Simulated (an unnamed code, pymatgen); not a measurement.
# Indexing a powder pattern

Radiation: Mo Kα1 X-rays, λ = 0.7093 Å. One phase. Its formula is AlZnSi. Its calculated density is 4.19 g/cm³.

The pattern is calculated, not measured: kinematic powder X-ray diffraction, neutral independent atoms without anomalous dispersion, Lorentz-polarisation factor of an unpolarised beam without monochromator (pymatgen; isotropic B of 1.02 Å² (Zn), 1.26 Å² (Si) and 1.33 Å² (Al)). Listed are lines of intensity 0.1 or more between 0° and 50°.

| 2θ (°) | I |
| --- | --- |
| 10.669 | 36.9 |
| 14.324 | 0.8 |
| 17.895 | 100.0 |
| 18.534 | 73.2 |
| 21.433 | 5.9 |
| 23.502 | 1.3 |
| 25.874 | 30.4 |
| 28.480 | 4.3 |
| 28.879 | 5.5 |
| 30.868 | 3.1 |
| 32.017 | 27.3 |
| 32.391 | 10.7 |
| 34.535 | 16.3 |
| 35.579 | 0.2 |
| 36.246 | 1.6 |
| 37.576 | 5.6 |
| 39.172 | 1.1 |
| 40.407 | 0.1 |
| 41.007 | 1.8 |
| 41.912 | 8.1 |
| 43.665 | 0.3 |
| 43.941 | 5.2 |
| 45.339 | 2.7 |
| 46.187 | 2.4 |
| 47.815 | 0.4 |
| 48.073 | 3.1 |
| 49.380 | 1.7 |
| 49.391 | 0.7 |

**Task.** Index the lines, give the cell and say what the absences tell of the space group.

The lines index on hexagonal axes, where 1/d² = 4(h² + hk + k²)/(3a²) + l²/c². Least squares over the listed lines gives 4/(3a²) = 0.068725 and 1/c² = 0.123590 Å⁻².

| 2θ (°) | 1/d² obs | hkl | 1/d² calc |
| --- | --- | --- | --- |
| 10.669 | 0.06872 | 100 | 0.06873 |
| 14.324 | 0.12358 | 001 | 0.12359 |
| 17.895 | 0.19232 | 101 | 0.19232 |
| 18.534 | 0.20618 | 110 | 0.20618 |
| 21.433 | 0.27491 | 200 | 0.27490 |
| 23.502 | 0.32977 | 111 | 0.32977 |
| 25.874 | 0.39850 | 201 | 0.39849 |
| 28.480 | 0.48108 | 210 | 0.48108 |
| 28.879 | 0.49436 | 002 | 0.49436 |
| 30.868 | 0.56310 | 102 | 0.56309 |
| 32.017 | 0.60468 | 211 | 0.60467 |
| 32.391 | 0.61851 | 300 | 0.61853 |
| 34.535 | 0.70053 | 112 | 0.70054 |
| 35.579 | 0.74213 | 301 | 0.74212 |

(The table shows the first 14 lines; the rest index alike.) Cell: a = 4.4047 Å, c = 2.8445 Å; volume 47.8 Å³.

In the true structure no condition holds for general hkl: the lattice is primitive. The space group sets no further condition on zones or rows. Absences alone leave P3, P-3, P312, P321, P3m1, P31m, P-31m, P-3m1, P6, P-6, P6/m, P622, P6mm, P-6m2, P-62m and P6/mmm; intensities must choose among them.

Z = ρV/(1.6605 M) = 4.19 × 47.8/(1.6605 × 120.48) = 1.00, so Z = 1.

The pattern was computed from this structure, AlZnSi, P-6m2 (no. 187):

| site | atom | x | y | z |
| --- | --- | --- | --- | --- |
| 1a | Zn | 0 | 0 | 0 |
| 1d | Si | 1/3 | 2/3 | 1/2 |
| 1f | Al | 2/3 | 1/3 | 1/2 |

A made-up structure: cell and coordinates come from a PBEsol relaxation of a made-up starting structure.

What the underlying runs cost (AlZnSi), all on 4 threads of Arm Neoverse N1, shared host:

| program | run | level | atoms | k-mesh | cutoff | wall time |
| --- | --- | --- | --- | --- | --- | --- |
| pymatgen | X-ray powder pattern | – | – | – | – | 2 s |
| unnamed code | cell relaxation | PBEsol | 3 | 9×9×7 | 420 eV | 25 s |

[A formula made up here can match a known compound.]
